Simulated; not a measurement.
# Scatterers in a Ir chain started as a strip of triangles, part 5 of 5

Aim: how strongly do single defects scatter electrons in this chain?

DFT PBE, plane waves, PAW; relaxation of a chain's period (the session's first sound run).

So far, conductance of the junction (G₀): step 5 (transmission between the leads, 18 atoms, defect one Ir replaced by Os) 1.98; step 7 (transmission between the leads, 20 atoms, defect abrupt collinear domain wall) 6.64.

**9. A repeat with changed settings**

This step: DFT PBE, plane waves, PAW; transmission of a junction in a chain; changed: scf.occupations.width = null, scf.occupations.method = "tetrahedron_uncorrected".

System of this step: Ir chain started as a strip of triangles, one Ir replaced by Os. The cell holds 18 atoms: 17 Ir and 1 Os. Its edges and angles: a = 9.000 Å, b = 7.500 Å, c = 21.940 Å, α = 90.0°, β = 90.0°, γ = 90.0°. Regions: held atoms, 12 atoms (12 Ir); free atoms, 6 atoms (5 Ir and 1 Os). Vacuum lies along a and b. The structure's axis is c.

The atoms of the transmission run (one Ir replaced by Os) are kept and the input is varied, to see whether the result depends on it. The ELF is not written this time.

input.yaml

```yaml
crystal:
  lattice:
    - [9.0, 0.0, 0.0]
    - [0.0, 7.5, 0.0]
    - [0.0, 0.0, 21.9395190762]
  atoms:
    - { symbol: Ir, position: [0.375548242, 0.5, -1.0e-10], spin: 0.5 }
    - { symbol: Ir, position: [0.624451758, 0.5, 0.0555555559], spin: 0.5 }
    - { symbol: Ir, position: [0.375548242, 0.5, 0.1111111109], spin: 0.5 }
    - { symbol: Ir, position: [0.624451758, 0.5, 0.1666666669], spin: 0.5 }
    - { symbol: Ir, position: [0.375548242, 0.5, 0.2222222219], spin: 0.5 }
    - { symbol: Ir, position: [0.624451758, 0.5, 0.2777777779], spin: 0.5 }
    - { symbol: Ir, position: [0.3820847272, 0.5, 0.3366427387], spin: 0.24 }
    - { symbol: Ir, position: [0.7384569437, 0.5, 0.3758366929], spin: 0.13 }
    - { symbol: Os, position: [0.5083238885, 0.5, 0.4295051137], spin: 0.25 }
    - { symbol: Ir, position: [0.7189265192, 0.5, 0.4982811417], spin: 0.13 }
    - { symbol: Ir, position: [0.3512535417, 0.5, 0.5125534295], spin: 0.45 }
    - { symbol: Ir, position: [0.5548629325, 0.5, 0.5834491586], spin: 0.49 }
    - { symbol: Ir, position: [0.375548242, 0.5, 0.6666666669], spin: 0.5 }
    - { symbol: Ir, position: [0.624451758, 0.5, 0.7222222219], spin: 0.5 }
    - { symbol: Ir, position: [0.375548242, 0.5, 0.7777777779], spin: 0.5 }
    - { symbol: Ir, position: [0.624451758, 0.5, 0.8333333329], spin: 0.5 }
    - { symbol: Ir, position: [0.375548242, 0.5, 0.8888888889], spin: 0.5 }
    - { symbol: Ir, position: [0.624451758, 0.5, 0.9444444444], spin: 0.5 }
magnetization:
  spin_polarized: true
kpoints:
  mp_grid: { grid: [1, 1, 6] }
scf:
  occupations: { method: tetrahedron_uncorrected }
hamiltonian:
  xc: pbe
output:
  transmission:
    e_range: [-2, 2]
    de: 0.035
    kmesh: [1, 1]
    reduced_basis: true
    leads: [[16, 0]]
  dos: { projected: true, e_range: [-4, 3] }
  write_potential: true
  write_density: true
  volumetric_format: npy
```

Launch:

```
> dft run input.yaml --threads 4 --pin off --max-ram 8192MiB --backend cpu --events-out ev --progress --plain --runs-dir out
```

Numbers of over 12 decimals in the logs are rounded to 6 here.

Log:

```text
Engine: dft, x86_64-unknown-linux-gnu
Pseudopotentials: kind: paw
Pseudopotential: Ir, paw, valence charge 17, recommended cutoff 420 eV (normal), Ir.paw
Pseudopotential: Os, paw, valence charge 16, recommended cutoff 420 eV (normal), Os.paw
Functional definition: PBE
  parameter kappa = 0.804
  parameter beta = 0.066725
  exchange = pbe_x(kappa = kappa, mu = beta*pi^2/3)
  correlation = pbe_c(beta = beta)
Crystal: 18 atoms, lattice volume = 1480.918 Å³
Basis set: ecut = 420 eV, 29011 PW (Γ)
Bands: 188, of which v1, the nominal top of the filled ones, is band 153 counted from 1 (152 counted from 0)
Symmetry: 2 space group operations
Space group: Pm (ITA 6), of the structure as read, at distance tolerance 1.1e-4 Å
Magnetic group: BNS 6.18 (UNI 25), of the structure as read, at distance tolerance 1.1e-4 Å
k-points: 4 of 6 (time reversal used)
Non-local potential: Ir, projectors of the file, l = 0: 3, l = 1: 2, l = 2: 2, l = 3: 1
Non-local potential: Os, projectors of the file, l = 0: 3, l = 1: 2, l = 2: 2, l = 3: 1
PAW form: soft (Blöchl's): semilocal exchange-correlation on the pseudo side does not see the compensation charge
PAW one-centre angular grid: Ir, 590 points (default); XC on 64 Gauss nodes
PAW one-centre angular grid: Os, 590 points (default); XC on 64 Gauss nodes
Initial density: superposition of atomic densities (neutral atoms: chi_scale 0, normalization atom)
Starting moments: Σ|m| = 7.69 μB on 18 of 18 sites
Initial wavefunctions: pseudopotential atomic-orbital guess
Functional: x = pbe(κ = 0.804, μ = 0.219515), c = pbe(β = 0.066725)
SCF iter   1: F=—  HF=-214238.453622 eV  |F-HF|=—  |Δ(HF+E_count)|=         —  Δρ=2.07e-2 (↑1.83e-2 ↓2.07e-2)  dr2=4.65e1  dr2_m=7.76e-1  M=3.550 μB ∫|m|=3.772 μB  β_m=0.30  ethr=3.10e-3  ⟨swp⟩=6.5  Hψ=5349  notcnv=0  defer=47
preconditioner: auto → none  [metal: no gap  n_scr=224 (ndim 8)  ℏωp=12.2 eV  f_vac=0.613  sad-step TF]
SCF iter   2: F=—  HF=-214235.106187 eV  |F-HF|=—  |Δ(HF+E_count)|=    3.35e0  Δρ=1.47e-2 (↑1.35e-2 ↓1.47e-2)  dr2=3.12e1  dr2_m=3.87e-1  M=3.955 μB ∫|m|=4.139 μB  β_m=0.30  ethr=3.10e-3  ⟨swp⟩=2.0  Hψ=1961  notcnv=0  defer=208
SCF iter   3: F=—  HF=-214273.350605 eV  |F-HF|=—  |Δ(HF+E_count)|=    3.82e1  Δρ=5.07e-2 (↑4.71e-2 ↓5.07e-2)  dr2=1.97e3  dr2_m=6.74e-1  M=1.000 μB ∫|m|=1.688 μB  β_m=0.30  ethr=3.10e-3  ⟨swp⟩=4.0  Hψ=4158  notcnv=0  defer=217
SCF iter   4: F=—  HF=-214271.628609 eV  |F-HF|=—  |Δ(HF+E_count)|=    1.72e0  Δρ=4.82e-2 (↑4.82e-2 ↓4.79e-2)  dr2=1.81e3  dr2_m=2.79e-1  M=2.491 μB ∫|m|=2.650 μB  β_m=0.30  ethr=3.10e-3  ⟨swp⟩=3.2  Hψ=2538  notcnv=0  defer=205
SCF iter   5: F=—  HF=-214302.368404 eV  |F-HF|=—  |Δ(HF+E_count)|=    3.07e1  Δρ=6.23e-2 (↑6.23e-2 ↓6.17e-2)  dr2=2.81e3  dr2_m=2.76e-1  M=1.000 μB ∫|m|=1.253 μB  β_m=0.30  ethr=3.10e-3  ⟨swp⟩=3.1  Hψ=2776  notcnv=0  defer=218
[...]
SCF iter   7: F=—  HF=-214234.825772 eV  |F-HF|=—  |Δ(HF+E_count)|=    1.22e1  Δρ=2.06e-2 (↑2.04e-2 ↓2.06e-2)  dr2=1.39e2  dr2_m=5.13e-2  M=1.384 μB ∫|m|=1.514 μB  β_m=0.30  ethr=3.10e-3  ⟨swp⟩=2.0  Hψ=2357  notcnv=0  defer=211
SCF iter   8: F=—  HF=-214233.822444 eV  |F-HF|=—  |Δ(HF+E_count)|=    1.00e0  Δρ=1.64e-2 (↑1.59e-2 ↓1.64e-2)  dr2=5.91e1  dr2_m=5.32e-2  M=1.000 μB ∫|m|=1.317 μB  β_m=0.30  ethr=3.10e-3  ⟨swp⟩=3.0  Hψ=3789  notcnv=0  defer=210
SCF iter   9: F=—  HF=-214236.573223 eV  |F-HF|=—  |Δ(HF+E_count)|=    2.75e0  Δρ=2.65e-2 (↑2.65e-2 ↓2.63e-2)  dr2=1.80e2  dr2_m=5.24e-2  M=1.000 μB ∫|m|=1.283 μB  β_m=0.30  ethr=3.10e-3  ⟨swp⟩=3.0  Hψ=3797  notcnv=0  defer=214
[...]
spin-set hold released at iteration 16 (site moments' squared step at or under half its running peak, from the soft ceiling on): the magnetisation degrees of freedom join the quasi-Newton model from the next iteration; the mixer history was flushed
[...]
SCF iter  93: F=—  HF=-214231.569740 eV  |F-HF|=—  |Δ(HF+E_count)|=   6.37e-5  Δρ=1.64e-4 (↑1.60e-4 ↓1.64e-4)  dr2=1.41e-3  dr2_m=1.99e-4  M=1.000 μB ∫|m|=9.846 μB  β_m=0.09  ethr=7.57e-8  ⟨swp⟩=2.8  Hψ=1920  notcnv=0  defer=211
SCF iter  94: F=—  HF=-214231.569769 eV  |F-HF|=—  |Δ(HF+E_count)|=   2.91e-5  Δρ=1.53e-4 (↑1.46e-4 ↓1.53e-4)  dr2=2.48e-4  dr2_m=1.96e-4  M=1.000 μB ∫|m|=9.832 μB  β_m=0.27  ethr=7.57e-8  ⟨swp⟩=2.2  Hψ=1820  notcnv=0  defer=211
SCF iter  95: F=—  HF=-214231.570104 eV  |F-HF|=—  |Δ(HF+E_count)|=   3.35e-4  Δρ=2.63e-4 (↑2.01e-4 ↓2.63e-4)  dr2=2.00e-2  dr2_m=2.68e-4  M=1.000 μB ∫|m|=9.827 μB  β_m=0.17  ethr=7.57e-8  ⟨swp⟩=4.0  Hψ=2049  notcnv=0  defer=211  recentre
SCF iter  96: F=—  HF=-214231.569925 eV  |F-HF|=—  |Δ(HF+E_count)|=   1.79e-4  Δρ=1.43e-4 (↑1.35e-4 ↓1.43e-4)  dr2=1.49e-3  dr2_m=1.58e-4  M=1.000 μB ∫|m|=9.809 μB  β_m=0.06  ethr=7.57e-8  ⟨swp⟩=4.0  Hψ=2004  notcnv=0  defer=211
SCF iter  97: F=—  HF=-214231.569961 eV  |F-HF|=—  |Δ(HF+E_count)|=   3.54e-5  Δρ=1.40e-4 (↑1.40e-4 ↓1.13e-4)  dr2=4.08e-4  dr2_m=1.56e-4  M=1.000 μB ∫|m|=9.795 μB  β_m=0.07  ethr=7.57e-8  ⟨swp⟩=2.9  Hψ=1902  notcnv=0  defer=211
SCF iter  98: F=—  HF=-214231.569336 eV  |F-HF|=—  |Δ(HF+E_count)|=   6.25e-4  Δρ=1.35e-4 (↑9.23e-5 ↓1.35e-4)  dr2=4.37e-4  dr2_m=1.38e-4  M=1.000 μB ∫|m|=9.766 μB  β_m=0.10  ethr=7.57e-8  ⟨swp⟩=10.0  Hψ=5561  notcnv=0
SCF iter  99: F=—  HF=-214231.569385 eV  |F-HF|=—  |Δ(HF+E_count)|=   4.91e-5  Δρ=1.28e-4 (↑1.28e-4 ↓8.50e-5)  dr2=3.01e-4  dr2_m=1.27e-4  M=1.000 μB ∫|m|=9.743 μB  β_m=0.10  ethr=7.57e-8  ⟨swp⟩=1.0  Hψ=3471  notcnv=0
SCF iter 100: F=—  HF=-214231.569418 eV  |F-HF|=—  |Δ(HF+E_count)|=   3.31e-5  Δρ=1.00e-4 (↑1.00e-4 ↓8.48e-5)  dr2=1.38e-4  dr2_m=8.93e-5  M=1.000 μB ∫|m|=9.736 μB  β_m=0.16  ethr=7.57e-8  ⟨swp⟩=1.0  Hψ=3210  notcnv=0
Error: did not converge after 100 iterations: dr2 = 1.38e-4 (threshold 1.00e-7), under the density mixer `msr1`, which `scf.mixing.algorithm: auto` chose by the deck's other keys (type `scf.mixing.algorithm: msr1` to keep it); raise `scf.max_iter`, which need not help a stalled SCF, or adjust the mixing (`scf.mixing`) or, under a smearing, its width (`scf.occupations.width`, in either direction: another width is another result); this SCF holds its density and magnetisation to the symmetry operations that it keeps, and cannot end on a state that breaks one of them: if the state sought breaks one, re-run with `crystal.symmetry.detect: [rest of the remark cut]
```

Elapsed: 3.3 min, on 4 threads of Intel Xeon 6975P-C (Granite Rapids), shared host; peak memory 5.2 GiB.

Residual by cycle:

cycle, log10 residual and a bar from the least value:
```
        1        1.7 ##########################
       10        2.5 ##############################
       19        2.0 ############################
       28       -1.2 #############
       37       -0.8 ##############
       46       -1.9 #########
       55       -2.4 #######
       64       -2.2 ########
       73       -0.3 #################
       82       -1.6 ###########
       91       -2.7 #####
      100       -3.9
```

No converged result was reached; the numbers in the log don't describe the system.

After 100 cycles the residual stands at 1.4e-4, still falling.

The program's message: “Error: did not converge after 100 iterations: dr2 = 1.38e-4 (threshold 1.00e-7), under the density mixer `msr1`, which `scf.mixing.algorithm: auto` chose by the deck's other keys (type `scf.mixing.alg …”

**10. Summary of results**

| Quantity | Value |
| --- | --- |
| conductance of the perfect wire | 7.98 G₀ |
| conductance, one Ir replaced by Os | 1.98 G₀ |
| thermopower, one Ir replaced by Os | 2.41 μV/K |
| conductance, abrupt collinear domain wall | 6.64 G₀ |
| thermopower, abrupt collinear domain wall | -2.70 μV/K |

What this shows: The lowest conductance comes with one Ir replaced by Os (1.98 G₀) and the highest with abrupt collinear domain wall (6.64 G₀). With one Ir replaced by Os, 26 % of the conductance of that run's own lead (7.73 G₀) is left. With abrupt collinear domain wall, 84 % of the conductance of that run's own lead (7.87 G₀) is left. Transport is coherent and elastic here: the atoms are frozen, so scattering by vibrations plays no part. With one Ir replaced by Os several atoms of the wire itself moved far in the relaxation, so the changed stretch between the held leads may scatter as well as the defect. The free region is short: held atoms still bear up to 1.4 eV/Å after a relaxation, and in that cell it isn't centred on the defect. Spin-orbit coupling is left out, which matters for the bands of heavy atoms. No search over magnetic orders was made; another may lie lower. In 2 runs the program finds the step of the lead's Hamiltonian too large, so longer leads may change the transmission. One term of the program's error estimate for a conductance, of a junction or of the perfect wire, reaches 23 % in this session.

[Logs are printed without paths, hosts, clocks, repeated set-up lines and the standing remarks that a program may print on its own settings, such as how far it seeks lower states.]

[Hosts, paths, dates, database ids (printed as entryN), source tags and the programs' standing remarks are cut or masked in the printed files.]
